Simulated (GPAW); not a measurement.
**CdSe: optical spectrum from first principles**

Wanted: where CdSe starts to absorb, how strongly, and its refractive index.

Calculated with GPAW 26.7.0; DFT, PBE, plane-wave PAW (GPAW data sets), scalar-relativistic, RPA, optical limit.

### Step 1. The starting structure

Symmetry: F-43m, No. 216, cubic system. Conventional cell: a = 6.141 Å, b = 6.141 Å, c = 6.141 Å, α = 90.00°, β = 90.00°, γ = 90.00°. Nearest to Cd lie 4 Se at 2.66 Å. Nearest to Se lie 4 Cd at 2.66 Å. Farther neighbours and most contacts between anions are not listed.

### Step 2. Ground state

The self-consistent density comes first; it also tells whether there is a gap, which decides the occupations and the need for a Drude term.

This step: DFT, PBE, plane-wave PAW (GPAW data sets), scalar-relativistic, ground state (GPAW 26.7.0).

gs.py reads:

```python
from ase import Atoms
from ase.dft.bandgap import bandgap
from gpaw import GPAW, PW, FermiDirac

atoms = Atoms(['Cd', 'Se'],
              cell=[[0.000000000000, 3.070271198600, 3.070271198600],
                    [3.070271198600, 0.000000000000, 3.070271198600],
                    [3.070271198600, 3.070271198600, 0.000000000000]],
              scaled_positions=[[0.000000000000, 0.000000000000, 0.000000000000],
                                [0.250000000000, 0.250000000000, 0.250000000000]],
              pbc=[True, True, True])
atoms.calc = GPAW(mode=PW(500), xc='PBE', kpts={'size': (6, 6, 6), 'gamma': True},
                  occupations=FermiDirac(0.05), maxiter=150, txt='gs.txt')
print('energy (eV)', atoms.get_potential_energy())
print('Fermi level (eV)', atoms.calc.get_fermi_level())
print('valence electrons', atoms.calc.get_number_of_electrons())
print('gap (eV)', bandgap(atoms.calc, output=None)[0])
print('direct gap (eV)', bandgap(atoms.calc, direct=True, output=None)[0])
atoms.calc.write('gs.gpw')
```

Launch:

```bash
$ OMP_NUM_THREADS=1 python gs.py
```

Numbers of over 12 decimals in the logs are rounded to 6 here.

What it wrote:

```text
__  _  _
 | _ |_)|_||  |
 |__||  | ||/\| - 26.7.0

Versions:
  Python: 3.12.14
  ASE:    3.29.0
  Numpy:  2.5.5
  Scipy:  1.18.1
  Libxc:  7.0.0

Input parameters:
  mode=PW(ecut=500.0),
  kpts=MonkhorstPack(size=(6, 6, 6), gamma=True),
  maxiter=150,
  occupations=Occupations(name='fermi-dirac', width=0.05, fixmagmom=False),
  xc=XC(name='PBE')

Diagonalizing LCAO Hamiltonian
Converting LCAO to pw mode

            Se

       Cd

Atoms  # Å, Bohr magnetons
|   | symbol |        x |        y |        z |    initial magnetic moments |
| 0 |     Cd | 0.000000 | 0.000000 | 0.000000 | ( 0.0000,  0.0000,  0.0000) |
| 1 |     Se | 1.535136 | 1.535136 | 1.535136 | ( 0.0000,  0.0000,  0.0000) |

Unit cell  # Å
| periodic |        x |        y |        z |  lengths |    angles |
|      yes | 0.000000 | 3.070271 | 3.070271 | 4.342019 | 60.000000 |
|      yes | 3.070271 | 0.000000 | 3.070271 | 4.342019 | 60.000000 |
|      yes | 3.070271 | 3.070271 | 0.000000 | 4.342019 | 60.000000 |

Number of symmetries: 24
Symmetry operations  # r_c * U_cc + t_c -> r_c
|    | kind |            matrix            |
|  0 |  E   |  1, 0, 0,  0, 1, 0,  0, 0, 1 |
|  1 |  σ   |  1, 0, 0,  0, 0, 1,  0, 1, 0 |
|  2 |  σ   |  1, 0,-1,  0, 1,-1,  0, 0,-1 |
|  3 |  C3  |  1, 0,-1,  0, 0,-1,  0, 1,-1 |
|  4 |  C3  |  1,-1, 0,  0,-1, 1,  0,-1, 0 |
|  5 |  σ   |  1,-1, 0,  0,-1, 0,  0,-1, 1 |
|  6 |  σ   |  0, 1, 0,  1, 0, 0,  0, 0, 1 |
|  7 |  C3  |  0, 1, 0,  0, 0, 1,  1, 0, 0 |
|  8 |  C2  |  0, 1,-1,  1, 0,-1,  0, 0,-1 |
|  9 |  S4  |  0, 1,-1,  0, 0,-1,  1, 0,-1 |
| 10 |  C3  |  0, 0, 1,  1, 0, 0,  0, 1, 0 |
| 11 |  σ   |  0, 0, 1,  0, 1, 0,  1, 0, 0 |
| 12 |  S4  |  0, 0,-1,  1, 0,-1,  0, 1,-1 |
| 13 |  C3  |  0, 0,-1,  0, 1,-1,  1, 0,-1 |
| 14 |  S4  |  0,-1, 1,  1,-1, 0,  0,-1, 0 |
| 15 |  C2  |  0,-1, 1,  0,-1, 0,  1,-1, 0 |
| 16 |  C3  |  0,-1, 0,  1,-1, 0,  0,-1, 1 |
| 17 |  S4  |  0,-1, 0,  0,-1, 1,  1,-1, 0 |
| 18 |  S4  | -1, 1, 0, -1, 0, 1, -1, 0, 0 |
| 19 |  C3  | -1, 1, 0, -1, 0, 0, -1, 0, 1 |
| 20 |  C3  | -1, 0, 1, -1, 1, 0, -1, 0, 0 |
| 21 |  S4  | -1, 0, 1, -1, 0, 0, -1, 1, 0 |
| 22 |  σ   | -1, 0, 0, -1, 1, 0, -1, 0, 1 |
| 23 |  C2  | -1, 0, 0, -1, 0, 1, -1, 1, 0 |

BZ-sampling:
  Number of BZ points: 216
  Number of IBZ points: 16

  Monkhorst-Pack size: [6, 6, 6]
  Monkhorst-Pack shift: [0.083333, 0.083333, 0.083333]

K-points  # in reciprocal-cell coordinates
|     |                                coordinates |     weight |
|   0 | (  0.00000000,   0.00000000,   0.00000000) | 0.00462963 |
|   1 | (  0.16666667,   0.16666667,   0.00000000) | 0.02777778 |
|   2 | (  0.16666667,   0.16666667,   0.16666667) | 0.03703704 |
|   3 | (  0.33333333,   0.16666667,   0.16666667) | 0.05555556 |
|   4 | (  0.33333333,   0.33333333,  -0.33333333) | 0.05555556 |
|   5 | (  0.33333333,   0.33333333,   0.00000000) | 0.02777778 |
|   6 | (  0.33333333,   0.33333333,   0.16666667) | 0.11111111 |
|   7 | (  0.33333333,   0.33333333,   0.33333333) | 0.03703704 |
|   8 | (  0.50000000,   0.33333333,  -0.33333333) | 0.11111111 |
|   9 | (  0.50000000,   0.33333333,  -0.16666667) | 0.05555556 |
| ... |                                            |            |
|  15 | (  0.50000000,   0.50000000,   0.50000000) | 0.01851852 |

Plane wave coefficients: 1484
Cutoff: 500.0 eV

Spin-components: 1 (collinear spins)
Bands:           13
Projectors:      11
Spin-degeneracy: 2
Datatype:        complex128

Parallelization:
  kpt:    1
  domain: 1
  band:   1

Density:
  Valence electrons: 18.0
  Components: 1
  Grid points: [24 24 24]
  Charge: 0.0  # |e|

Potential:
  Grid points: [24 24 24]

species:
  Cd:
    name:    Cadmium
    id:
    Z:       48.0
    valence: 12
    core:    36
    charge:  0.0  # [|e|]
    compensation charges:
      type: gauss
      rc: 0.38  # [Å]
      lmax: 2
    cutoffs:
      filter: 2.12  # [Å]
      core: 2.62  # [Å]
    projectors
    | kind |    occ | energy [eV] | rcut [Å] |
    |   5s |  2.000 |      -5.655 |    1.191 |
    |   5p |  0.000 |      -1.186 |    1.228 |
    |   4d | 10.000 |     -11.739 |    1.164 |
    |    s |        |      21.556 |    1.191 |
    |    p |        |      26.026 |    1.228 |
    |    d |        |      15.473 |    1.164 |

    Using partial waves for Cd as LCAO basis

  Se:
    name:    Selenium
    id:
    Z:       34.0
    valence: 6
    core:    28
    charge:  0.0  # [|e|]
    compensation charges:
      type: gauss
      rc: 0.27  # [Å]
      lmax: 2
    cutoffs:
      filter: 1.77  # [Å]
      core: 2.67  # [Å]
    projectors
    | kind |    occ | energy [eV] | rcut [Å] |
    |   4s |  2.000 |     -17.277 |    0.847 |
    |   4p |  4.000 |      -6.512 |    1.005 |
    |    s |        |       9.935 |    0.847 |
    |    p |        |      20.699 |    1.005 |
    |    d |        |       0.000 |    0.847 |

    Using partial waves for Se as LCAO basis

Reference energy: -218276.650467  # eV

eigensolver:
  PPCG
  Converge bands: occupied
  niter=2

density mixing:
  MSR1-Mixer
  Pratt-step length: 0.05
  Maximum mixing coefficient: 0.75
  Old densities: 10
  SVD Regularization: 0.005
  Good broyden scale: 1.0
  Trust region scale: 1.0
  Backstep threshold: 4.0
  History deletion threshold: 6.0
  Fourier metric: weight=20.0, sigma=0.015

occupation numbers:
  Fermi-Dirac:
    width: 0.0500  # eV

poisson solver:
  ecut: 4000.0  # eV

xc functional:
  name: PBE with 2 nearest neighbor stencil

convergence criteria:
- Maximum [total energy] change in last 3 cyles: 0.0005 eV / valence electron
- Maximum integral of absolute [dens]ity change: 0.0001 electrons / valence electron
- Maximum integral of absolute [eigenst]ate change: 4e-08 eV^2 / valence electron
maximum number of iterations: 150

SCF iterations
|iter     |      energy | eigst |  dens |
|iter:   1||   -6.032715 | -0.65 |       |
|iter:   2||   -5.954749 | -2.46 | -1.17 |
|iter:   3||   -5.677861 | -1.35 | -1.21 |
|iter:   4||   -5.676684 | -3.20 | -1.78 |
|iter:   5||   -5.676352c| -3.59 | -2.23 |
|iter:   6||   -5.676394c| -5.00 | -2.89 |
|iter:   7||   -5.676398c| -6.33 | -3.49 |
|iter:   8||   -5.676399c| -7.55c| -4.48c|

Converged in 8 steps
SCF loop duration: 3.655 s (0.457 s/step)
Energy contributions relative to reference atoms: (reference = -218276.650467)

Energy contributions:
  Kinetic:          18.279965
  Coulomb:         -16.651643
  Zero:              0.047981
  External:          0.000000
  Xc:               -7.352678
  Entropy:          -0.000049
  Spinorbit:         0.000000
  ----------------------------
  Free energy:      -5.676423
  Extrapolated:     -5.676399

dipole moment: (-23.398415, -23.398415, -23.398415)  # |e|*Ang

Fermi level: 3.638
Eigenvalues  # (at kpt = [0.000, 0.000, 0.000])
| band index |      eig [eV] | occ [0-2] |
|          0 |        -9.101 |     2.000 |
|          1 |        -4.465 |     2.000 |
|          2 |        -4.465 |     2.000 |
|          3 |        -4.465 |     2.000 |
|          4 |        -4.116 |     2.000 |
|          5 |        -4.116 |     2.000 |
|          6 |         3.337 |     1.995 |
|          7 |         3.337 |     1.995 |
|          8 |         3.337 |     1.995 |
|          9 |         3.880 |     0.016 |
|         10 |         9.246 |     0.000 |
|         11 |         9.246 |     0.000 |
|         12 |         9.246 |     0.000 |

Gap: 0.543 eV
Transition (v -> c):
  (s=0, k=0, n=8, [0.00, 0.00, 0.00]) -> (s=0, k=0, n=9, [0.00, 0.00, 0.00])
No difference between direct/indirect transitions

--- standard output ---
energy (eV) -5.676399
Fermi level (eV) 3.638437
valence electrons 18.0
gap (eV) 0.542976
direct gap (eV) 0.542976
```

Run time: 5.4 s. Hardware: 1 thread of Intel Xeon Platinum 8488C (Sapphire Rapids), shared host; peak memory 0.15 GiB.

Numbers from this step:

| Property | Result |
| --- | --- |
| energy | -5.676 eV |
| Fermi energy | 3.638 eV |
| gap on the k-mesh | 0.5430 eV |
| direct gap on the mesh | 0.5430 eV |
| electrons | 18 |

There is a gap, 0.54 eV on this mesh (points off the mesh can give less), so no carriers' term is needed.

### Step 3. Bands for the response

At the fixed density, many empty bands are solved on the mesh of the response, since the spectrum sums over them.

This step: DFT, PBE, plane-wave PAW (GPAW data sets), scalar-relativistic, bands at fixed density (GPAW 26.7.0).

nscf.py reads:

```python
from ase.dft.bandgap import bandgap
from gpaw import GPAW, FermiDirac

calc = GPAW('gs.gpw').fixed_density(kpts={'size': (10, 10, 10), 'gamma': True}, nbands=43, convergence={'bands': 37},
                                    occupations=FermiDirac(0.001), txt='nscf.txt')
print('gap (eV)', bandgap(calc, output=None)[0])
print('direct gap (eV)', bandgap(calc, direct=True, output=None)[0])
print('top band over the Fermi level (eV)', min(calc.get_eigenvalues(kpt=k)[36] for k in range(len(calc.get_ibz_k_points()))) - calc.get_fermi_level())
calc.write('full.gpw', mode='all')
```

Launch:

```bash
$ OMP_NUM_THREADS=1 python nscf.py
```

What it wrote:

```text
Diagonalizing LCAO Hamiltonian
Converting LCAO to pw mode
convergence criteria:
- Maximum integral of absolute [eigenst]ate change: 4e-08 eV^2 / valence electron
maximum number of iterations: 150

SCF iterations
|iter     |      energy | eigst |  dens |
|iter:   1||             | +3.62 |       |
|iter:   2||             | +2.15 |       |
|iter:   3||             | +1.16 |       |
|iter:   4||             | +0.18 |       |
|iter:   5||             | -0.65 |       |
|iter:   6||             | -1.42 |       |
|iter:   7||             | -2.16 |       |
|iter:   8||             | -2.83 |       |
|iter:   9||             | -3.56 |       |
|iter:  10||             | -4.19 |       |
|iter:  11||             | -4.87 |       |
|iter:  12||             | -5.47 |       |
|iter:  13||             | -6.06 |       |
|iter:  14||             | -6.60 |       |
|iter:  15||             | -7.10 |       |
|iter:  16||             | -7.61c|       |
SCF steps: 16
  __  _  _
 | _ |_)|_||  |
 |__||  | ||/\| - 26.7.0

Versions:
  Python: 3.12.14
  ASE:    3.29.0
  Numpy:  2.5.5
  Scipy:  1.18.1
  Libxc:  7.0.0

Input parameters:
  mode=PW(ecut=500.0),
  convergence={'bands': 37},
  gpts=array([24, 24, 24]),
  kpts=MonkhorstPack(size=(10, 10, 10), gamma=True),
  maxiter=150,
  nbands=43,
  occupations=Occupations(name='fermi-dirac', width=0.001, fixmagmom=False),
  parallel={},
  xc=XC(name='PBE')

--- standard output ---
gap (eV) 0.542976
direct gap (eV) 0.542976
top band over the Fermi level (eV) 30.907887
```

The job ended after 62 s (1 thread; peak memory 0.21 GiB).

(Part 1 of 2 ends here.)

[Machine, clock and banner lines and Python warnings are left out of the logs.]

[Logs are printed without paths, hosts, clocks, repeated set-up lines and the standing remarks that a program may print on its own settings, such as how far it seeks lower states.]

[Hosts, paths, dates, database ids (printed as entryN), source tags and the programs' standing remarks are cut or masked in the printed files.]
